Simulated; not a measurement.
**CaMgZnAs2 (built on the sites of a database entry of CaZn2As2): phonon inputs changed**

Which inputs matter for the phonons of CaMgZnAs2 (built on the sites of a database entry of CaZn2As2), and which break the run?

Method: DFT PBE, scalar-relativistic, plane waves, norm-conserving pseudopotentials.

Most raw output is cut from this account.

The structure was built from a prototype and need not be the compound's stable phase.

## Step 1: The structure

The structure is trigonal, space group P3m1 (No. 156). Conventional cell: a = 4.276 Å, b = 4.276 Å, c = 7.087 Å, α = 90.00°, β = 90.00°, γ = 120.00°. Ca has 6 As at 3.04 to 3.05 Å nearest. Mg has 4 As at 2.61 to 2.66 Å nearest. Nearest to Zn lie 4 As at 2.61 to 2.68 Å. As has 3 Zn at 2.61 Å and 1 Mg at 2.66 Å and 3 Ca at 3.04 Å nearest. Nearest to As lie 3 Mg at 2.61 Å and 1 Zn at 2.68 Å and 3 Ca at 3.05 Å. Farther neighbours are not listed.

## Step 2: Modes at Γ

The cell comes from relaxations at this level that are not shown. The zone centre comes first: it holds the modes that light can see, as far as symmetry allows. The response to a homogeneous field gives the Born charges and the dielectric tensor.

Input file input.yaml:

```yaml
crystal:
  lattice:
    - [4.2759081808, -2.906e-06, 0.0]
    - [-2.1379515737, 3.7030465618, 0.0]
    - [0.0, 0.0, 7.0871332343]
  atoms:
    - { symbol: Ca, position: [0.0, 0.0, 0.0011384031] }
    - { symbol: Mg, position: [0.3333333333, 0.6666666667, 0.6275846746] }
    - { symbol: Zn, position: [0.6666666667, 0.3333333333, 0.3702026875] }
    - { symbol: As, position: [0.3333333333, 0.6666666667, 0.2523437709] }
    - { symbol: As, position: [0.6666666667, 0.3333333333, 0.7487304639] }
kpoints:
  mp_grid: { grid: [6, 6, 4] }
hamiltonian:
  xc: pbe
  pseudopotentials: { kind: nc }
scf:
  occupations: { method: fixed }
output:
  eigenvalues: true
phonons:
  method: dfpt
  dielectric: true
  rigid_motions: translations
```

Launch:

```console
$ dft run input.yaml --threads 8 --pin off --max-ram 14336MiB --backend cpu --events-out ev --progress --plain --runs-dir out
```

Elapsed: 8.6 min, on 8 threads of Arm Neoverse N1, shared host; peak memory 7.1 GiB; 67 min of CPU time.

Numbers from this step:

| Quantity | Value |
| --- | --- |
| gap on the k-mesh | 0.6460 eV |
| volume per atom | 22.44 Å³ |
| sum-rule residual before enforcement | 0.01858 eV/Å² |
| miss of the charge sum rule | 0.01840 e |
| estimated error of the dielectric tensor | 0.1457 |
| estimated error of the Born charges | 0.1394 e |
| point group | 3m |
| highest optical mode at the zone centre (no LO-TO term) | 282.7 cm⁻¹ |
| lowest optical zone-centre mode | 91.24 cm⁻¹ |
| mean high-frequency dielectric constant | 11.28 |
| largest Born charge (third of the trace) | -3.254 e |
| mean static dielectric constant | 19.75 |
| top of the zone-centre spectrum with the field | 294.2 cm⁻¹ |

Without the LO-TO term. Patterns of degenerate modes are one choice out of their space. Modes at Γ, with each element's share of the kinetic energy:

```
mode  frequency (cm⁻¹)  symmetry  Ca %  Mg %  Zn %  As %
   1               0.0  acoustic    14     9    23    54
   2               0.0  acoustic    14     9    23    54
   3               0.0  acoustic    14     9    23    54
   4              91.2         E     2    10    23    65
   5              91.2         E     2    10    23    65
   6             134.8        A1     2     4    67    28
   7             139.9         E    63     3    21    12
   8             139.9         E    63     3    21    12
   9             162.8        A1     5     4     1    89
  10             166.8         E    20     0    32    48
  11             166.8         E    20     0    32    48
  12             187.0        A1    67     4     8    21
  13             275.0         E     0    78     0    22
  14             275.0         E     0    78     0    22
  15             282.7        A1    11    79     1     8
```

Displacements in mode 5 (91.2 cm⁻¹), the largest set to 1:
```
Ca1  0.13  0.31  0.00
Mg2  0.36  0.87  0.00
Zn3 -0.33 -0.80  0.00
As4 -0.31 -0.75  0.00
As5  0.41  1.00  0.00
```

Displacements in mode 12 (187.0 cm⁻¹), the largest set to 1:
```
Ca1  0.00  0.00  1.00
Mg2  0.00  0.00  0.32
Zn3  0.00  0.00 -0.27
As4  0.00  0.00 -0.41
As5  0.00  0.00  0.00
```

Before it was imposed, the acoustic sum rule was missed by 0.019 eV/Å² and the charge sum rule by 0.018 e. Small misses are needed for a sound result but don't prove that mesh and cutoff are converged. The lowest optical mode is real, 91.2 cm⁻¹.

The log warns of the k mesh: “the force constants stand on the 6×6×4 k-mesh, whose period is 8.23 times the interband length at k = (0.0000, 0.0000, 0.0000), direct gap 0.646 eV, under 14: take them and everything formed from them as unconverged”.

## Step 3: Response at finite wavevector

The mesh has a single point along some directions, so zone-edge points there are not solved. Linear response on a 2×2×1 q mesh gives force constants as far as a supercell of that size would, and the tensors from the zone-centre run are typed in so that the long-range dipole term is interpolated apart.

input.yaml, the sections that differ from step 2:

```yaml
phonons:
  method: dfpt
  qmesh: [2, 2, 1]
  temperatures: { t_max: 1000, t_step: 50 }
  qpath:
    path:
      - [[0.0, 0.0, 0.0], [0.5, 0.0, 0.0], [0.33333333, 0.33333333, 0.0], [0.0, 0.0, 0.0], [0.0, 0.0, 0.5], [0.5, 0.0, 0.5], [0.33333333, 0.33333333, 0.5], [0.0, 0.0, 0.5]]
      - [[0.5, 0.0, 0.5], [0.5, 0.0, 0.0]]
      - [[0.33333333, 0.33333333, 0.5], [0.33333333, 0.33333333, 0.0]]
    npoints: 10
  non_analytic_term:
    high_frequency_dielectric_tensor: [[11.4113, 0.0, 0.0], [0.0, 11.4113, 0.0], [0.0, 0.0, 11.0277]]
    born_effective_charges:
      - { species: Ca, tensor: [[2.3734, 0.0, 0.0], [0.0, 2.3734, 0.0], [0.0, 0.0, 3.1508]] }
      - { species: Mg, tensor: [[1.7892, 0.0, 0.0], [0.0, 1.7892, 0.0], [0.0, 0.0, 1.4932]] }
      - { species: Zn, tensor: [[2.0792, 0.0, 0.0], [0.0, 2.0792, 0.0], [0.0, 0.0, 1.7398]] }
      - { species: As, tensor: [[-3.3894, 0.0, 0.0], [0.0, -3.3894, 0.0], [0.0, 0.0, -2.9817]] }
      - { species: As, tensor: [[-2.8524, 0.0, 0.0], [0.0, -2.8524, 0.0], [0.0, 0.0, -3.4021]] }
    source: "zone-centre run at this cell"
# crystal, kpoints, hamiltonian, scf, output: as in step 2
```

The job ended after 12 min (8 threads; peak memory 3.9 GiB).

This step gave:

* sum-rule residual before enforcement: 0.01848 eV/Å²
* lowest mode on the q mesh (acoustic modes at Γ apart): 71.67 cm⁻¹
* highest frequency at a solved wavevector (no LO-TO term at Γ): 290.2 cm⁻¹

Frequencies (cm⁻¹) solved at each irreducible wavevector; negative means imaginary. Frequencies by wavevector, by row:

```
q in reciprocal lattice units  star  mode 1  mode 2  mode 3  mode 4  mode 13  mode 14  mode 15
                        0 0 0     1       0       0       0    91.2      275      275    282.7
                     0 -0.5 0     3    71.7    89.6    98.9   107.4    268.4      271    290.2
```

Symmetry leaves 2 wavevectors to solve. The lowest mode among them, the acoustic zeros apart, lies at q = (0, -0.5, 0) and is real, 71.7 cm⁻¹.

## Step 4: Test: three SCF iterations

The change under test: three SCF iterations. The ground state may not be reached. Against the base run the input also has no typed dielectric and Born tensors and no q mesh.

input.yaml, the sections that differ from step 3:

```yaml
scf:
  occupations: { method: fixed }
  max_iter: 3
phonons:
  method: dfpt
# crystal, kpoints, hamiltonian, output: as in step 3
```

The job ended after 22 s (8 threads; peak memory 1.3 GiB).

The program's message: “did not converge after 3 iterations: dr2 = 9.27e-2 (threshold 1.00e-10), under the density mixer `msr1`, which `scf.mixing.algorithm: auto` chose by the deck's other keys (type `scf.mixing.algorithm: …”

The fault put into the input: too few SCF iterations.

## Step 5: Test: Methfessel-Paxton smearing 0.05 eV

The change under test: Methfessel-Paxton smearing 0.05 eV. Smearing changes how the states near the Fermi level or the gap screen a displacement. Against the base run the input also has no typed dielectric and Born tensors.

input.yaml, the sections that differ from step 4:

```yaml
scf:
  occupations: { method: methfessel_paxton, width: 0.05 }
phonons:
  method: dfpt
  qmesh: [2, 2, 1]
  temperatures: { t_max: 1000, t_step: 50 }
  qpath:
    path:
      - [[0.0, 0.0, 0.0], [0.5, 0.0, 0.0], [0.33333333, 0.33333333, 0.0], [0.0, 0.0, 0.0], [0.0, 0.0, 0.5], [0.5, 0.0, 0.5], [0.33333333, 0.33333333, 0.5], [0.0, 0.0, 0.5]]
      - [[0.5, 0.0, 0.5], [0.5, 0.0, 0.0]]
      - [[0.33333333, 0.33333333, 0.5], [0.33333333, 0.33333333, 0.0]]
    npoints: 10
# crystal, kpoints, hamiltonian, output: as in step 4
```

Elapsed: 17 min, on 8 threads; peak memory 7.3 GiB; 2.3 h of CPU time.

This step gave:

* sum-rule residual before enforcement: 0.01854 eV/Å²

Frequencies (cm⁻¹) solved at each irreducible wavevector; negative means imaginary. Frequencies by wavevector, by row:

```
q in reciprocal lattice units  star  mode 1  mode 2  mode 3  mode 4  mode 13  mode 14  mode 15
                        0 0 0     1       0       0       0    91.2      275      275    282.7
                     0 -0.5 0     3    71.7    89.6    98.9   107.4    268.4      271    290.2
```

Without the LO-TO term. Patterns of degenerate modes are one choice out of their space. The modes at Γ (shares of kinetic energy by element, %):

(Unchanged from step 2.)

With Methfessel-Paxton smearing 0.05 eV the modes on the same q mesh, paired by rank, move by less than 0.1 cm⁻¹. The gap is many times the width, so the smearing changes the occupations by next to nothing.

## Step 6: What came out

| Item | Value |
| --- | --- |
| highest optical mode at the zone centre (no LO-TO term), base | 283 cm⁻¹ |
| lowest optical zone-centre mode, base | 91.2 cm⁻¹ |
| highest optical mode at the zone centre (no LO-TO term), Methfessel-Paxton smearing 0.05 eV | 283 cm⁻¹ |
| lowest optical zone-centre mode, Methfessel-Paxton smearing 0.05 eV | 91.2 cm⁻¹ |

With three SCF iterations the run did not converge: too few SCF iterations. With Methfessel-Paxton smearing 0.05 eV the modes on the same q mesh, paired by rank, move by less than 0.1 cm⁻¹. The gap is many times the width, so the smearing changes the occupations by next to nothing. With the field response the log warns that the k mesh is coarse for the force constants too, so the frequencies may not be converged. The q mesh is too sparse to interpolate, so only the solved wavevectors are given. The program warns that the interpolation holds no quadrupole term, so branches close to Γ can be off in this crystal. In at least one run the field response is not settled by the k meshes in reach, so its dielectric tensor, Born charges and longitudinal modes are rough. The starting cell was built on a prototype and not taken from a measurement, so the phase need not exist. These are harmonic frequencies at zero temperature: anharmonic shifts, linewidths and thermal expansion are left out.

[Logs are printed without paths, hosts, clocks, repeated set-up lines and the standing remarks that a program may print on its own settings, such as how far it seeks lower states.]

[Hosts, paths, dates, database ids (printed as entryN), source tags and the programs' standing remarks are cut or masked in the printed files.]
